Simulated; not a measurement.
**Liquid SrI2 (135 atoms) by DFT dynamics**

Aim: follow SrI2 (135 atoms) in the fluid state with forces from DFT, and read its local order and motion.

Calculated with an electronic-structure code; Kohn-Sham DFT, PBE+D3(BJ), PAW (set soft_2, large core), plane waves.

Most raw output is cut from this account.

### 1. The structure

The cell holds 135 atoms: 45 Sr and 90 I. Its edges and angles: a = 18.535 Å, b = 18.535 Å, c = 18.535 Å, α = 90.0°, β = 90.0°, γ = 90.0°. 135 atoms (45 Sr, 90 I) packed at random in a cube at 4.01 g/cm³ and pushed apart as soft spheres, cations and anions kept from their own kind; a start for melting by ab initio MD, not an equilibrated structure. The density is the measured one of the melt at 900 K (4.0065 g/cm³).

What the set-up can't give: Sampling is at Γ alone, for a cell whose shortest periodic width is 19 Å. No spin–orbit coupling is included, so levels derived from the heavy atoms are approximate.

### 2. Single point at the start

A single point comes first, to see the forces before anything moves.

input.yaml reads:

```yaml
crystal:
  lattice:
    - [18.5353, 0.0, 0.0]
    - [0.0, 18.5353, 0.0]
    - [0.0, 0.0, 18.5353]
  atoms:
    - { symbol: Sr, position: [0.47023, 0.16534, 0.55211] }
    - { symbol: Sr, position: [0.95119, 0.30696, 0.54931] }
    - { symbol: Sr, position: [0.56683, 0.93427, 0.0463] }
    - { symbol: Sr, position: [0.28904, 0.38791, 0.72192] }
    - { symbol: Sr, position: [0.59271, 0.08384, 0.78442] }
    - { symbol: Sr, position: [0.42014, 0.562, 0.73491] }
    - { symbol: Sr, position: [0.83536, 0.6434, 0.78633] }
    - { symbol: Sr, position: [0.98256, 0.43444, 0.09886] }
    - { symbol: Sr, position: [0.72165, 0.8322, 0.75244] }
    - { symbol: Sr, position: [0.34587, 0.2282, 0.34899] }
    - { symbol: Sr, position: [0.3953, 0.29845, 0.9005] }
    - { symbol: Sr, position: [0.9434, 0.52826, 0.46303] }
    - { symbol: Sr, position: [0.44858, 0.09408, 0.95581] }
    - { symbol: Sr, position: [0.49562, 0.94848, 0.53395] }
    - { symbol: Sr, position: [0.72231, 0.56243, 0.49955] }
    - { symbol: Sr, position: [0.86487, 0.0234, 0.47723] }
    - { symbol: Sr, position: [0.67438, 0.87316, 0.22626] }
    - { symbol: Sr, position: [0.74293, 0.71846, 0.06084] }
    - { symbol: Sr, position: [0.93928, 0.83541, 0.78571] }
    - { symbol: Sr, position: [0.71412, 0.3312, 0.53011] }
    - { symbol: Sr, position: [0.24652, 0.07499, 0.46863] }
    - { symbol: Sr, position: [0.37476, 0.7518, 0.52145] }
    - { symbol: Sr, position: [0.08181, 0.9154, 0.52237] }
    - { symbol: Sr, position: [0.96178, 0.66975, 0.97504] }
    - { symbol: Sr, position: [0.8372, 0.01186, 0.70547] }
    - { symbol: Sr, position: [0.17159, 0.52357, 0.52152] }
    - { symbol: Sr, position: [0.18157, 0.44242, 0.00941] }
    - { symbol: Sr, position: [0.1058, 0.16436, 0.94553] }
    - { symbol: Sr, position: [0.27349, 0.35646, 0.18781] }
    - { symbol: Sr, position: [0.41477, 0.11874, 0.17261] }
    - { symbol: Sr, position: [0.9645, 0.48095, 0.85404] }
    - { symbol: Sr, position: [0.16107, 0.66126, 0.27413] }
    [... 97 atom lines left out ...]
    - { symbol: I, position: [0.41153, 0.26072, 0.71544] }
    - { symbol: I, position: [0.50082, 0.54628, 0.89119] }
    - { symbol: I, position: [0.28866, 0.48418, 0.87014] }
    - { symbol: I, position: [0.10218, 0.2193, 0.57571] }
    - { symbol: I, position: [0.61578, 0.22561, 0.63188] }
    - { symbol: I, position: [0.95757, 0.84302, 0.06674] }
kpoints:
  mp_grid: { grid: [1, 1, 1] }
hamiltonian:
  xc: pbe
  pseudopotentials: { kind: paw, core: large }
  dispersion: d3bj
scf:
  occupations: { method: fermi_dirac, width: 0.116 }
output:
  forces: true
```

Started as:

```bash
> dft run input.yaml --threads 32 --pin off --max-ram 143360MiB --backend cuda --events-out ev --progress --plain --runs-dir out
```

Wall time 4.1 s (1 × NVIDIA GB200 with 32 threads of Arm Neoverse V2, shared host); peak memory 1.8 GiB.

That memory is the host's; the program planned up to 13.5 GiB on the GPU. Forces of this run were stored rounded, and per-atom blocks of the log weren't kept.

The program notes that potentials were chosen by core size.

The run gave:

| Quantity | Value |
| --- | --- |
| free energy | -624785.2831 eV |
| free energy per atom | -4628.0391 eV/atom |
| SCF cycles | 22 |
| r.m.s. force component | 0.4298 eV/Å |
| longest force | 1.711 eV/Å |
| Fermi energy | 3.863 eV |

The r.m.s. force component of 0.43 eV/Å sets the starting point.

Length of the force by element:

```csv
element,coordination,atoms,mean length of the force (eV/Å),spread,least,most
I,all,90,0.546,0.239,0.158,1.32
Sr,all,45,0.916,0.337,0.446,1.71
```

### 3. Melting at 1350 K

The random start is held at a high temperature, to make it forget its packing.

input.yaml, as its differences from that of step 2:

```diff
@@ -17 +17,8 @@
   forces: true
+md:
+  timestep: 3
+  n_steps: 210
+  ensemble: nvt_langevin
+  temperature: 1350
+  initial_velocities: maxwell_boltzmann
+  seed: 2725
```

It took 4 min on 1 × NVIDIA GB200 with 32 threads; peak memory 2 GiB; 15 min of CPU time.

That memory is the host's.

The program notes that it switched symmetry off.

The trajectory, sampled:

```csv
time (fs),T (K),potential (meV/atom)
0.0,1340,0.0
45.0,1395,3.2
90.0,1599,-12.3
126.0,1527,-34.3
162.0,1620,-62.7
207.0,1568,-65.5
252.0,1574,-80.6
297.0,1549,-105.0
333.0,1422,-116.3
378.0,1423,-116.0
423.0,1431,-142.4
468.0,1322,-153.8
504.0,1301,-158.0
540.0,1445,-163.7
585.0,1443,-159.2
630.0,1573,-177.1
```

Mean square displacement from the first frame to the last: Sr 2.0 Å², I 1.3 Å².

The mean square displacement by time lag:

```csv
time lag (fs),I (Å²),Sr (Å²)
3,2.5e-4,4.0e-4
15,0.00605,0.00959
27,0.0188,0.0297
42,0.0427,0.0674
66,0.0950,0.148
81,0.134,0.205
93,0.167,0.252
105,0.201,0.299
120,0.244,0.357
132,0.279,0.401
144,0.313,0.445
171,0.388,0.537
183,0.419,0.576
198,0.457,0.623
210,0.486,0.660
222,0.514,0.696
237,0.548,0.742
249,0.574,0.779
276,0.630,0.863
288,0.655,0.902
300,0.679,0.942
315,0.709,0.995
```

Over the second half of 630 fs the temperature averages 1437 K with swings of 79 K r.m.s. From first frame to last Sr has the largest mean square displacement, 2.0 Å² at the end; the farthest move is 2.85 Å. By the end of the lags followed (0.32 ps), the least mobile element has a mean square displacement of 0.71 Å², too little over such short lags to show that the memory of the start is lost. The run spans 0.63 ps, too short for its means to be equilibrium values.

### 4. Brought to 900 K

A Langevin thermostat brings the cell to the temperature of interest.

input.yaml reads:

```yaml
crystal:
  lattice:
    - [18.5353, 0.0, 0.0]
    - [0.0, 18.5353, 0.0]
    - [0.0, 0.0, 18.5353]
  atoms:
    - { symbol: Sr, position: [0.46539, 0.12892, 0.5654] }
    - { symbol: Sr, position: [0.03953, 0.25373, 0.51985] }
    - { symbol: Sr, position: [0.53694, 0.89263, 0.00506] }
    - { symbol: Sr, position: [0.27102, 0.33474, 0.6432] }
    - { symbol: Sr, position: [0.63659, 0.10547, 0.74405] }
    - { symbol: Sr, position: [0.37468, 0.59076, 0.74256] }
    - { symbol: Sr, position: [0.8578, 0.66506, 0.76072] }
    - { symbol: Sr, position: [0.98164, 0.4889, 0.06676] }
    - { symbol: Sr, position: [0.65121, 0.86008, 0.69882] }
    - { symbol: Sr, position: [0.35478, 0.21731, 0.35709] }
    - { symbol: Sr, position: [0.41941, 0.31908, 0.87199] }
    - { symbol: Sr, position: [0.91774, 0.52701, 0.33667] }
    - { symbol: Sr, position: [0.38202, 0.07334, 0.84043] }
    - { symbol: Sr, position: [0.48043, 0.92289, 0.47899] }
    - { symbol: Sr, position: [0.72243, 0.57175, 0.5023] }
    - { symbol: Sr, position: [0.89359, 0.99852, 0.38342] }
    - { symbol: Sr, position: [0.63876, 0.89648, 0.20403] }
    - { symbol: Sr, position: [0.68651, 0.66365, 0.12921] }
    - { symbol: Sr, position: [0.96781, 0.88006, 0.77792] }
    - { symbol: Sr, position: [0.78849, 0.27778, 0.40464] }
    - { symbol: Sr, position: [0.23103, 0.07528, 0.44841] }
    - { symbol: Sr, position: [0.33701, 0.71062, 0.51349] }
    - { symbol: Sr, position: [0.06423, 0.8842, 0.49993] }
    - { symbol: Sr, position: [0.06558, 0.7344, 0.04182] }
    - { symbol: Sr, position: [0.88672, 0.15516, 0.70758] }
    - { symbol: Sr, position: [0.189, 0.53001, 0.44284] }
    - { symbol: Sr, position: [0.19602, 0.4443, 0.94469] }
    - { symbol: Sr, position: [0.11476, 0.17306, 0.94473] }
    - { symbol: Sr, position: [0.20286, 0.32918, 0.21568] }
    - { symbol: Sr, position: [0.33843, 0.11027, 0.10639] }
    - { symbol: Sr, position: [0.99916, 0.45101, 0.78975] }
    - { symbol: Sr, position: [0.16742, 0.66851, 0.22866] }
    [... 97 atom lines left out ...]
    - { symbol: I, position: [0.41724, 0.24703, 0.71421] }
    - { symbol: I, position: [0.45276, 0.53349, 0.89508] }
    - { symbol: I, position: [0.31197, 0.42995, 0.77676] }
    - { symbol: I, position: [0.15262, 0.20706, 0.63805] }
    - { symbol: I, position: [0.60501, 0.20769, 0.61574] }
    - { symbol: I, position: [0.9892, 0.88831, 0.02668] }
kpoints:
  mp_grid: { grid: [1, 1, 1] }
hamiltonian:
  xc: pbe
  pseudopotentials: { kind: paw, core: large }
  dispersion: d3bj
scf:
  occupations: { method: fermi_dirac, width: 0.078 }
output:
  forces: true
md:
  timestep: 3
  n_steps: 200
  ensemble: nvt_langevin
  temperature: 900
  initial_velocities: maxwell_boltzmann
  seed: 4370
```

It took 3 min on 1 × NVIDIA GB200 with 32 threads; peak memory 1.9 GiB; 12 min of CPU time.

That memory is the host's.

Rows from the run:

```csv
time (fs),T (K),potential (meV/atom)
0.0,893,0.0
45.0,919,-20.5
81.0,1011,-34.8
126.0,987,-44.5
153.0,858,-45.1
198.0,915,-49.4
243.0,907,-57.2
279.0,860,-53.3
315.0,843,-48.0
351.0,763,-44.3
396.0,869,-50.7
441.0,1004,-62.4
477.0,982,-61.1
522.0,1013,-67.7
558.0,899,-60.7
600.0,871,-51.1
```

Mean square displacement from the first frame to the last: Sr 0.89 Å², I 0.63 Å².

Mean square displacement against time lag:

```csv
time lag (fs),I (Å²),Sr (Å²)
3,1.6e-4,2.3e-4
15,0.00374,0.00560
27,0.0116,0.0172
39,0.0230,0.0340
63,0.0539,0.0780
75,0.0721,0.103
87,0.0913,0.128
102,0.116,0.160
114,0.136,0.185
126,0.155,0.209
138,0.174,0.232
162,0.209,0.275
174,0.226,0.296
186,0.241,0.316
201,0.259,0.342
213,0.273,0.361
225,0.286,0.381
237,0.298,0.400
261,0.323,0.436
273,0.335,0.454
285,0.347,0.472
300,0.362,0.494
```

Over the second half of 600 fs the temperature averages 904 K with swings of 80 K r.m.s. From first frame to last Sr has the largest mean square displacement, 0.89 Å² at the end; the farthest move is 1.84 Å. The run spans 0.60 ps, too short for its means to be equilibrium values.

### 5. Liquid at 900 K

The hot cell is sampled with a Nosé–Hoover thermostat, which disturbs diffusion little, and with stress on.

input.yaml reads:

```yaml
crystal:
  lattice:
    - [18.5353, 0.0, 0.0]
    - [0.0, 18.5353, 0.0]
    - [0.0, 0.0, 18.5353]
  atoms:
    - { symbol: Sr, position: [0.5079, 0.11652, 0.50831] }
    - { symbol: Sr, position: [0.02133, 0.25852, 0.50465] }
    - { symbol: Sr, position: [0.54302, 0.89067, 0.99867] }
    - { symbol: Sr, position: [0.28164, 0.3168, 0.68477] }
    - { symbol: Sr, position: [0.60956, 0.11206, 0.73618] }
    - { symbol: Sr, position: [0.3659, 0.56481, 0.71735] }
    - { symbol: Sr, position: [0.89524, 0.68309, 0.79416] }
    - { symbol: Sr, position: [0.99272, 0.50852, 0.08689] }
    - { symbol: Sr, position: [0.66235, 0.86569, 0.68045] }
    - { symbol: Sr, position: [0.34643, 0.2143, 0.35191] }
    - { symbol: Sr, position: [0.44651, 0.30603, 0.87999] }
    - { symbol: Sr, position: [0.90755, 0.56192, 0.35691] }
    - { symbol: Sr, position: [0.3738, 0.05318, 0.80977] }
    - { symbol: Sr, position: [0.40053, 0.93322, 0.50676] }
    - { symbol: Sr, position: [0.65318, 0.51929, 0.49474] }
    - { symbol: Sr, position: [0.85841, 0.04801, 0.4273] }
    - { symbol: Sr, position: [0.61741, 0.90714, 0.19432] }
    - { symbol: Sr, position: [0.71745, 0.68728, 0.17823] }
    - { symbol: Sr, position: [0.97206, 0.90735, 0.86621] }
    - { symbol: Sr, position: [0.84974, 0.30271, 0.32907] }
    - { symbol: Sr, position: [0.21425, 0.08864, 0.49775] }
    - { symbol: Sr, position: [0.30751, 0.70366, 0.52713] }
    - { symbol: Sr, position: [0.07767, 0.87142, 0.48791] }
    - { symbol: Sr, position: [0.09395, 0.71367, 0.03431] }
    - { symbol: Sr, position: [0.87176, 0.13677, 0.75093] }
    - { symbol: Sr, position: [0.17051, 0.49586, 0.49634] }
    - { symbol: Sr, position: [0.21932, 0.4648, 0.92594] }
    - { symbol: Sr, position: [0.13375, 0.19504, 0.9522] }
    - { symbol: Sr, position: [0.21148, 0.35132, 0.24573] }
    - { symbol: Sr, position: [0.3958, 0.07212, 0.11003] }
    - { symbol: Sr, position: [0.99106, 0.43539, 0.76722] }
    - { symbol: Sr, position: [0.20364, 0.66379, 0.23944] }
    [... 97 atom lines left out ...]
    - { symbol: I, position: [0.42618, 0.24031, 0.7157] }
    - { symbol: I, position: [0.48133, 0.56833, 0.83709] }
    - { symbol: I, position: [0.34052, 0.43913, 0.81883] }
    - { symbol: I, position: [0.13964, 0.20498, 0.6076] }
    - { symbol: I, position: [0.63472, 0.20801, 0.59724] }
    - { symbol: I, position: [0.98053, 0.88398, 0.04823] }
kpoints:
  mp_grid: { grid: [1, 1, 1] }
hamiltonian:
  xc: pbe
  pseudopotentials: { kind: paw, core: large }
  dispersion: d3bj
scf:
  occupations: { method: fermi_dirac, width: 0.078 }
output:
  forces: true
  stress: true
md:
  timestep: 3
  n_steps: 1020
  ensemble: nvt_nose_hoover
  temperature: 900
  initial_velocities: maxwell_boltzmann
  seed: 4760
```

Wall time 15 min (1 × NVIDIA GB200 with 32 threads); peak memory 1.8 GiB.

That memory is the host's.

The program notes that the SCF threshold is loose for the stress.

The trajectory, sampled:

```csv
time (fs),T (K),potential (meV/atom),conserved (meV/atom)
0.0,900,0.0,0.00
198.0,940,-21.6,-0.01
396.0,923,-36.5,-0.01
627.0,754,-37.4,-0.02
825.0,901,-34.2,0.00
1023.0,834,-24.6,-0.01
1221.0,1070,-29.8,-0.01
1419.0,886,-27.2,-0.01
1620.0,748,-22.9,-0.01
1815.0,1047,-45.8,-0.02
2046.0,942,-39.4,-0.02
2244.0,928,-35.8,-0.01
2442.0,854,-35.1,-0.01
2673.0,765,-37.5,-0.01
2871.0,987,-44.2,-0.02
3060.0,889,-33.7,-0.01
```

Mean square displacement from the first frame to the last: Sr 5.1 Å², I 5.4 Å².

Mean square displacement against time lag:

```csv
time lag (fs),I (Å²),Sr (Å²)
3,1.6e-4,2.3e-4
66,0.0729,0.0981
129,0.240,0.280
192,0.434,0.434
255,0.615,0.559
321,0.783,0.701
384,0.923,0.844
447,1.05,0.971
510,1.16,1.08
573,1.27,1.17
639,1.37,1.26
702,1.45,1.34
765,1.53,1.42
828,1.62,1.50
891,1.70,1.57
957,1.79,1.65
1020,1.87,1.74
1083,1.96,1.82
1146,2.05,1.90
1209,2.13,1.98
1275,2.22,2.06
1338,2.31,2.14
1401,2.39,2.20
1464,2.46,2.25
1530,2.55,2.31
```

The vibrational density of states has structure finer than the step of the table below, so its rows give means over 50 cm⁻¹, whole bins alone (the curve runs from 0 to 1497 cm⁻¹). Peaks (cm⁻¹: height): I 40.8: 8.61; Sr 34.0: 2.53, 108.9: 2.68.

From 817 steps of 3.0 fs, resolution about 14 cm-1. The vibrational density of states by wavenumber; means over each step; values in 1e-3 per cm⁻¹:

```csv
wavenumber (cm⁻¹),I,Sr
50,7.14,2.02
100,3.07,2.42
150,0.670,1.25
200,0.0952,0.166
250,0.0219,0.0350
300,0.00671,0.00898
350,0.00144,0.00170
400,4.3e-4,6.0e-4
450,1.3e-4,1.9e-4
```

Over the second half of 3060 fs the temperature averages 902 K with swings of 68 K r.m.s. The conserved energy stays within 0.028 meV/atom, peak to peak. From first frame to last I has the largest mean square displacement, 5.4 Å² at the end; the farthest move is 5.69 Å. By the end of the lags followed (1.53 ps), the least mobile element has a mean square displacement of 2.3 Å². The slope of the later half of the mean square displacement gives diffusion coefficients of about 2.2e-5 cm²/s (I); over so short a run these are rough. The vibrational density of states (I) has its highest peak at 40.8 cm⁻¹. The run spans 3.06 ps, short against slow rearrangements.

### 6. Local order late in the run

The g(r) is a mean over the second half; what follows it is taken at the last frame.

Density 4.01 g/cm³, 47.17 Å³ an atom.

Mean of 14 frames. Pair distribution functions g(r), in bins of 0.1 Å:

```csv
r (Å),total,I-I,I-Sr,Sr-Sr
2.75,0.01,0.00,0.01,0.00
2.85,0.09,0.00,0.21,0.00
2.95,0.48,0.00,1.07,0.00
3.05,1.25,0.00,2.80,0.00
3.15,1.78,0.00,4.00,0.00
3.25,2.16,0.02,4.85,0.00
3.35,1.91,0.02,4.27,0.00
3.45,1.70,0.13,3.70,0.00
3.55,1.33,0.29,2.71,0.00
3.65,1.22,0.68,2.07,0.00
3.75,1.11,0.90,1.60,0.00
3.85,1.18,1.48,1.16,0.05
3.95,1.23,1.84,0.92,0.02
4.05,1.17,1.96,0.64,0.13
4.15,1.24,2.21,0.53,0.23
4.25,1.23,2.15,0.55,0.29
4.35,1.20,2.15,0.38,0.60
4.45,1.18,2.03,0.39,0.88
4.55,1.12,1.84,0.43,0.93
4.65,1.14,1.80,0.45,1.29
4.75,1.08,1.58,0.44,1.63
4.85,0.98,1.33,0.47,1.57
4.95,0.88,1.18,0.38,1.69
5.05,0.91,1.07,0.49,1.93
5.15,0.91,1.03,0.51,2.05
5.25,0.86,0.89,0.58,1.87
5.35,0.84,0.84,0.53,2.09
5.45,0.80,0.75,0.58,1.88
5.55,0.76,0.69,0.62,1.57
5.65,0.74,0.61,0.69,1.48
5.75,0.75,0.66,0.70,1.32
5.85,0.85,0.80,0.79,1.28
5.95,0.84,0.73,0.89,1.10
6.05,0.87,0.76,0.89,1.24
6.15,0.98,0.88,0.99,1.34
6.25,1.00,0.90,1.06,1.22
6.35,0.93,0.93,0.89,1.13
6.45,1.08,1.08,1.08,1.12
6.55,1.05,0.92,1.21,0.93
6.65,1.07,0.96,1.19,1.04
6.75,1.07,0.94,1.23,0.93
6.85,1.06,0.84,1.32,0.89
6.95,1.05,0.86,1.34,0.65
7.05,1.09,0.92,1.35,0.70
```

Bonds by pair of elements; cutoffs follow the first minimum of g(r), held within bounds set by covalent radii, and pairs that aren't listed don't count as bonded:

```csv
pair A-B,cutoff (Å),bonds,mean length (Å),spread (Å),shortest (Å),B about A,A about B
I-Sr,4.43,303,3.51,0.348,2.89,3.37,6.73
```

How many atoms have how many bonded neighbours:

```csv
element,mean,2,3,4,5,6,7,8
I,3.37,9,44,32,5,0,0,0
Sr,6.73,0,0,0,3,9,30,3
```

Bond angles (no mean is given where the spread exceeds 20°):

```csv
angle,count,mean (°),spread (°)
I-Sr-I,879,-,-
Sr-I-Sr,383,-,-
```

Bond length by coordination (bonds to H left out):

```csv
element,coordination,atoms,mean bond length (Å)
I,2,9,3.24
I,3,44,3.44
I,4,32,3.57
I,5,5,3.73
Sr,5,3,3.46
Sr,6,9,3.48
Sr,7,30,3.51
Sr,8,3,3.57
```

First main peaks of g(r), for some of the pairs, lie near 3.3 Å (I-Sr). By these cutoffs 49 % of I atoms have 3 and 67 % of Sr atoms have 7 bonded neighbours. Bonds at I atoms with 2 neighbours average 3.24 Å, against 3.73 Å at those with 5.

(Part 1 of 2 ends here.)

[Logs are printed without paths, hosts, clocks, repeated set-up lines and the standing remarks that a program may print on its own settings, such as how far it seeks lower states.]

[Hosts, paths, dates, database ids (printed as entryN), source tags and the programs' standing remarks are cut or masked in the printed files.]
